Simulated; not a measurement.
## SiBi (hypothetical): pressure against volume, fitted and tested on a withheld row

System: SiBi (hypothetical), 1 Si and 1 Bi in the cell, space group Fm-3m. From the study “Grüneisen parameters and expansion of SiBi (hypothetical, Fm-3m)”.

Method: DFT PBEsol, scalar-relativistic, plane waves, PAW. Settings shared by all rows: cutoff 420 eV, 12×12×12 k-mesh, Methfessel-Paxton occupations, smearing width 0.15 eV.

Each row is one run; the cell is scaled evenly and the fractional positions agree within 0.0002.

Results; the value marked ? is withheld (times on 4 threads of Arm Neoverse V2, shared host):

| volume (Å³/atom) | pressure (GPa) | time |
| --- | --- | --- |
| 23.635 | 2.246 | 0.75 s |
| 24 | 1.077 | 0.75 s |
| 24.731 | -0.991 | 0.76 s |
| 25.097 | ? | 0.73 s |
| 25.584 | -3.006 | 0.77 s |

**Question.** Fit the rows given and predict the pressure at volume = 25.097 Å³/atom.

**Law.** The bulk modulus is B = −dP/d ln V, and it changes with volume, so the pressure is fitted as a parabola in u = ln(V/24.731). In symbols, P = c0 + c1 u + c2 u², with pressure in GPa.

**Fit.** Least squares on 4 rows gives c0 = -0.99287, c1 = -64.5161 and c2 = 152.266.

| volume (Å³/atom) | u | computed | fit | computed − fit |
| --- | --- | --- | --- | --- |
| 23.635 | -0.045329 | 2.246 | 2.2444 | 0.0016 |
| 24 | -0.030004 | 1.077 | 1.0799 | -0.0029 |
| 24.731 | 0 | -0.991 | -0.9929 | 0.0019 |
| 25.584 | 0.03391 | -3.006 | -3.0055 | -0.0005 |

At V = 24.731, where u = 0, the slope gives B = −dP/d ln V = 64.5 GPa. The fit crosses zero pressure at u = -0.0149, V = 24.37 Å³/atom.

**Prediction.** At volume = 25.097 Å³/atom, u = 0.014691, so the law predicts -1.9078 GPa. The computed value is -1.904 GPa, 0.0038 above the prediction (0.2 % of it). The row lies between fitted rows, so this is an interpolation.

[Hosts, paths, dates, database ids (printed as entryN), source tags and the programs' standing remarks are cut or masked in the printed files.]

[A step with changed settings may run another functional than the one named; its input shows which.]
